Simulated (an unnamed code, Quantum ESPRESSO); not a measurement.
# Mode couplings of YTl in the Bh ordering in a second program

Aim: mode couplings and λ of YTl in the Bh ordering by double-delta sums in Quantum ESPRESSO. The first relaxation steps of the session are not shown, so no cell shown is the starting entry, unless a step says so.

Calculated with the unnamed code and Quantum ESPRESSO 7.5; DFT LDA, scalar-relativistic, plane waves, PAW, in the first sound run; inputs show where later runs differ.

Most raw output is cut from this account.

The structure was built from a prototype and need not be the compound's stable phase.

## 1. The cell after earlier relaxation steps

Symmetry: P-6m2, No. 187, hexagonal system. Conventional cell: a = 3.596 Å, b = 3.596 Å, c = 4.806 Å, α = 90.00°, β = 90.00°, γ = 120.00°. Tl has 6 Y at 3.18 Å nearest. Nearest to Y lie 6 Tl at 3.18 Å. Farther neighbours are not listed.

Structure file:

```
Tl Y
1.0
     3.59615    0.00000    0.00000
    -1.79807    3.11436    0.00000
     0.00000    0.00000    4.80628
Tl Y
1 1
Cartesian
  0.0000 2.0762 1.2016
  1.7981 1.0381 3.6047
```

## 2. Tight relaxation

Phonons are second derivatives about the minimum, so the remaining forces must be small: the thresholds are tightened. Earlier relaxation steps are not shown.

input.yaml reads:

```yaml
crystal:
  lattice:
    - [3.5961495127, 0.0, 0.0]
    - [-1.7980747564, 3.1143568338, 0.0]
    - [0.0, 0.0, 4.8062847016]
  atoms:
    - { symbol: Tl, position: [0.3333333333, 0.6666666667, 0.25] }
    - { symbol: "Y", position: [0.6666666667, 0.3333333333, 0.75] }
kpoints:
  mp_grid: { grid: [9, 9, 6] }
hamiltonian:
  xc: lda
scf:
  occupations: { method: methfessel_paxton, width: 0.2 }
output:
  forces: true
  stress: true
  eigenvalues: true
relax:
  adjacent_minimum: "off"
  f_tol: 0.001
  max_steps: 60
  cell: { stress_tol: 0.01 }
```

The run is started by

```console
$ dft run input.yaml --threads 4 --pin off --max-ram 8192MiB --backend cpu --events-out ev --progress --plain --runs-dir out
```

Elapsed: 3.7 s, on 4 threads of Arm Neoverse V2, shared host; peak memory 0.38 GiB.

Little changed from the start: no atom moved by 0.005 Å and no cell edge by 0.1 %.

Numbers from this step:

```
pressure          : -0.005080 GPa
volume per atom   : 26.89 Å³
metallic on mesh  : yes
gap on the k-mesh : 0 eV
```

The largest force is now zero by symmetry and the largest stress component 0.0092 GPa.

## 3. Second program, ground state

ph.x needs a tightly converged ground state on the same k mesh; the cell is that of the step before.

This step: DFT LDA, scalar-relativistic, plane waves, GBRV ultrasoft pseudopotentials (Quantum ESPRESSO 7.5).

pw.in reads:

```
 &control
    calculation='scf',
    prefix='x',
    outdir='./tmp',
    pseudo_dir='./pseudo',
    tprnfor=.true.,
    tstress=.true.,
 /
 &system
    ibrav=4,
    celldm(1)=6.78981996,
    celldm(3)=1.33884436,
    nat=2,
    ntyp=2,
    ecutwfc=45.0,
    ecutrho=360.0,
    occupations='smearing',
    smearing='mv',
    degauss=0.01469973,
    nbnd=22,
 /
 &electrons
    conv_thr=1.0d-11,
    mixing_beta=0.5,
 /
ATOMIC_SPECIES
 Tl    204.3800  Tl.upf
 Y      88.9058  Y.upf
ATOMIC_POSITIONS crystal
 Tl     0.333333333   0.666666667   0.250000000
 Y      0.666666667   0.333333333   0.750000000
K_POINTS automatic
 6 6 4 0 0 0
```

The run is started by

```console
$ OMP_NUM_THREADS=1 mpirun -n 4 pw.x -nk 4 -in pw.in > pw.x.log
```

Numbers from this step:

```
pressure : -0.1047 GPa
```

With these potentials, mesh and smearing the cell is at -0.10 GPa.

## 4. Second program, linear response: cold smearing of 0.2 eV

ph.x gives each mode's frequency and linewidth; λ of a mode follows from Gaussian double-delta sums over the k mesh, here at four widths.

ph.in reads:

```
phonons and couplings
 &inputph
    prefix='x',
    outdir='./tmp',
    tr2_ph=1.0d-15,
    fildyn='x.dyn',
    fildvscf='dvscf',
    ldisp=.true.,
    nq1=2,
    nq2=2,
    nq3=2,
    electron_phonon='simple',
    el_ph_ngauss=0,
    el_ph_sigma=0.00734986,
    el_ph_nsigma=4,
    alpha_mix(1)=0.5,
    amass(1)=204.38,
    amass(2)=88.9058,
 /
```

The run is started by

```console
$ OMP_NUM_THREADS=1 mpirun -n 4 ph.x -nk 4 -in ph.in > ph.x.log
```

This step gave:

- highest frequency, solved or plainly interpolated: 163.2 cm⁻¹

As ph.x prints them, no sum rule imposed; at the zone centre the sum is no linewidth. Double-delta sums:

```tsv
q1	q2	q3	star	mode	omega (meV)	lambda_q, sigma 0.1 eV	lambda_q, sigma 0.2 eV	lambda_q, sigma 0.3 eV	lambda_q, sigma 0.4 eV	half width at sigma 0.2 (meV)
0	0	0	1	1	-1.147	0	0	0	0	0
0	0	0	1	2	-1.147	0	0	0	0	0
0	0	0	1	3	-0.9223	0	0	0	0	0
0	0	0	1	4	10.55	0.2436	0.1023	0.0733	0.066	0.039
0	0	0	1	5	10.55	0.2436	0.1023	0.0733	0.066	0.039
0	0	0	1	6	20.23	5.00e-4	0.0016	0.0069	0.0225	0.002275
0	0	0.5	1	1	5.325	0.2121	0.0849	0.0605	0.0683	0.00823
0	0	0.5	1	2	5.325	0.2121	0.0849	0.0605	0.0683	0.00823
0	0	0.5	1	3	8.625	0.2779	0.2618	0.2422	0.2119	0.06675
0	0	0.5	1	4	8.625	0.2779	0.2618	0.2422	0.2119	0.06675
0	0	0.5	1	5	11.56	0.0083	0.018	0.0308	0.0334	0.008271
0	0	0.5	1	6	17.25	0.0069	0.0363	0.061	0.0633	0.03697
0	0.5	0	3	1	-1.587	0	0	0	0	0.05662
0	0.5	0	3	2	6.869	0.585	0.2503	0.1562	0.126	0.04049
0	0.5	0	3	3	9.571	0.0067	0.0274	0.0399	0.0557	0.008602
0	0.5	0	3	4	13.83	0.0139	0.0289	0.0397	0.0499	0.01894
0	0.5	0	3	5	16.99	0.0011	0.023	0.0488	0.0657	0.02275
0	0.5	0	3	6	19.47	0.089	0.0493	0.0697	0.0772	0.0641
0	0.5	0.5	3	1	-4.792	-0.4034	-0.233	-0.1954	-0.2152	0.01836
0	0.5	0.5	3	2	6.423	0.0678	0.1049	0.0865	0.0806	0.01485
0	0.5	0.5	3	3	9.85	0.0057	0.0218	0.0402	0.0483	0.007237
0	0.5	0.5	3	4	13.06	0.0065	0.053	0.0677	0.0715	0.03098
0	0.5	0.5	3	5	15.78	0.1383	0.0947	0.0794	0.0797	0.08085
0	0.5	0.5	3	6	19.01	6.00e-4	0.023	0.0502	0.0629	0.02849
```

## 5. Electron–phonon run: cold smearing of 0.2 eV

The cheapest meshes give a first estimate and the cost of a run.

This step: DFT LDA, scalar-relativistic, plane waves, PAW (unnamed code).

input.yaml reads:

```yaml
crystal:
  lattice:
    - [3.5930179904, 0.0, 0.0]
    - [-1.7965089952, 3.1116448559, 0.0]
    - [0.0, 0.0, 4.8104918812]
  atoms:
    - { symbol: Tl, position: [0.3333333333, 0.6666666667, 0.25] }
    - { symbol: "Y", position: [0.6666666667, 0.3333333333, 0.75] }
kpoints:
  mp_grid: { grid: [6, 6, 4] }
hamiltonian:
  xc: lda
scf:
  occupations: { method: cold, width: 0.2 }
output:
  eigenvalues: true
phonons:
  method: dfpt
  qmesh: [2, 2, 2]
  temperatures: { t_max: 1000, t_step: 50 }
  qpath:
    path:
      - [[0.0, 0.0, 0.0], [0.5, 0.0, 0.0], [0.33333333, 0.33333333, 0.0], [0.0, 0.0, 0.0], [0.0, 0.0, 0.5], [0.5, 0.0, 0.5], [0.33333333, 0.33333333, 0.5], [0.0, 0.0, 0.5]]
      - [[0.5, 0.0, 0.5], [0.5, 0.0, 0.0]]
      - [[0.33333333, 0.33333333, 0.5], [0.33333333, 0.33333333, 0.0]]
    npoints: 10
  electrical_resistivity:
    mesh: [8, 8, 8]
    temperatures: [20.0, 50.0, 77.0, 100.0, 150.0, 200.0, 300.0, 400.0, 600.0, 800.0]
  electron_occupations: "off"
```

The run is started by

```console
$ dft run input.yaml --threads 4 --pin off --max-ram 8192MiB --backend cpu --events-out ev --progress --plain --runs-dir out
```

Run time: 18 s. Hardware: 4 threads; peak memory 0.49 GiB.

The run ended with an error.

The program's message: “electrical resistivity: the mode of lowest frequency at the wavevector [0.2500, 0.3750, -0.5000] is imaginary, -41.26 cm⁻¹ (written negative): the force constants describe an unstable lattice; relax t …”

The run stops because a mode is imaginary on the scattering mesh, where no scattering rate is defined; denser k meshes, other smearings and, between solved wavevectors, finer q meshes show whether the instability is real.

## 6. Second program, ground state

This step: DFT LDA, scalar-relativistic, plane waves, GBRV ultrasoft pseudopotentials (Quantum ESPRESSO 7.5).

Edit pw.in of step 3 so:

```diff
@@ -32,2 +32,2 @@
 K_POINTS automatic
- 6 6 4 0 0 0
+ 10 10 6 0 0 0
```

The mesh is denser.

The run is started by

```console
$ OMP_NUM_THREADS=1 mpirun -n 4 pw.x -nk 4 -in pw.in > pw.x.log
```

Numbers from this step:

* pressure: -0.138 GPa

With these potentials, mesh and smearing the cell is at -0.14 GPa.

## 7. Phonons and couplings with ph.x: cold smearing of 0.2 eV

ph.in is that of step 4.

The run is started by

```console
$ OMP_NUM_THREADS=1 mpirun -n 4 ph.x -nk 4 -in ph.in > ph.x.log
```

Numbers from this step:

- highest frequency, solved or plainly interpolated: 162.5 cm⁻¹

As ph.x prints them, no sum rule imposed; at the zone centre the sum is no linewidth. Double-delta sums:

```tsv
q1	q2	q3	star	mode	omega (meV)	lambda_q, sigma 0.1 eV	lambda_q, sigma 0.2 eV	lambda_q, sigma 0.3 eV	lambda_q, sigma 0.4 eV	half width at sigma 0.2 (meV)
0	0	0	1	1	-1.16	0	0	0	0	0
0	0	0	1	2	-1.16	0	0	0	0	0
0	0	0	1	3	-0.9127	0	0	0	0	0
0	0	0	1	4	10.41	0.1147	0.0652	0.0633	0.0614	0.0249
0	0	0	1	5	10.41	0.1147	0.0652	0.0633	0.0614	0.0249
0	0	0	1	6	20.14	0.0113	0.0106	0.0216	0.0309	0.01522
0	0	0.5	1	1	5.049	0.0537	0.0786	0.0829	0.0872	0.007072
0	0	0.5	1	2	5.049	0.0537	0.0786	0.0829	0.0872	0.007072
0	0	0.5	1	3	8.107	0.0428	0.2384	0.2378	0.2135	0.05521
0	0	0.5	1	4	8.107	0.0428	0.2384	0.2378	0.2135	0.05521
0	0	0.5	1	5	11.31	0.0042	0.0383	0.042	0.039	0.01725
0	0	0.5	1	6	16.24	0.0164	0.085	0.0786	0.067	0.07899
0	0.5	0	3	1	-2.5	-3.908	-2.103	-1.511	-1.218	0.04632
0	0.5	0	3	2	6.729	0.3003	0.2178	0.1861	0.1691	0.03474
0	0.5	0	3	3	9.364	0.0794	0.0544	0.0549	0.0635	0.01683
0	0.5	0	3	4	13.96	0.043	0.0381	0.0462	0.0524	0.02618
0	0.5	0	3	5	17.03	0.0216	0.0273	0.0452	0.056	0.02783
0	0.5	0	3	6	18.09	0.0158	0.0751	0.091	0.0962	0.08664
0	0.5	0.5	3	1	-4.964	-0.3855	-0.3393	-0.2931	-0.279	0.02949
0	0.5	0.5	3	2	5.609	0.1079	0.2148	0.181	0.1609	0.02382
0	0.5	0.5	3	3	9.021	0.0137	0.0958	0.1077	0.1084	0.02746
0	0.5	0.5	3	4	13.2	0.0127	0.0645	0.0731	0.0748	0.03954
0	0.5	0.5	3	5	15.6	0.1425	0.1138	0.1003	0.0947	0.09764
0	0.5	0.5	3	6	17.87	0.0077	0.0596	0.0712	0.0777	0.06712
```

For the highest frequency, solved or plainly interpolated, step 4 gave 163 cm⁻¹; this run, with k-mesh 10×10×6, gives 162 cm⁻¹.

## 8. Outcome

| Item | Value |
| --- | --- |
| phonon run of the rows without a label of their own | LDA, q 2×2×2, k 10×10×6 |

What this shows: In the run with cold smearing of 0.2 eV: a mode at q = (0, 0.5, 0.5) is imaginary, 40.0i cm⁻¹, so the lattice is unstable on these meshes and at this level, and no λ is read from its Gaussian sums. Spin–orbit coupling, left out here, matters for Tl. The structure was built by hand as an ordered model, and its stability against other phases was not tested.

[Logs are printed without paths, hosts, clocks, repeated set-up lines and the standing remarks that a program may print on its own settings, such as how far it seeks lower states.]

[Hosts, paths, dates, database ids (printed as entryN), source tags and the programs' standing remarks are cut or masked in the printed files.]
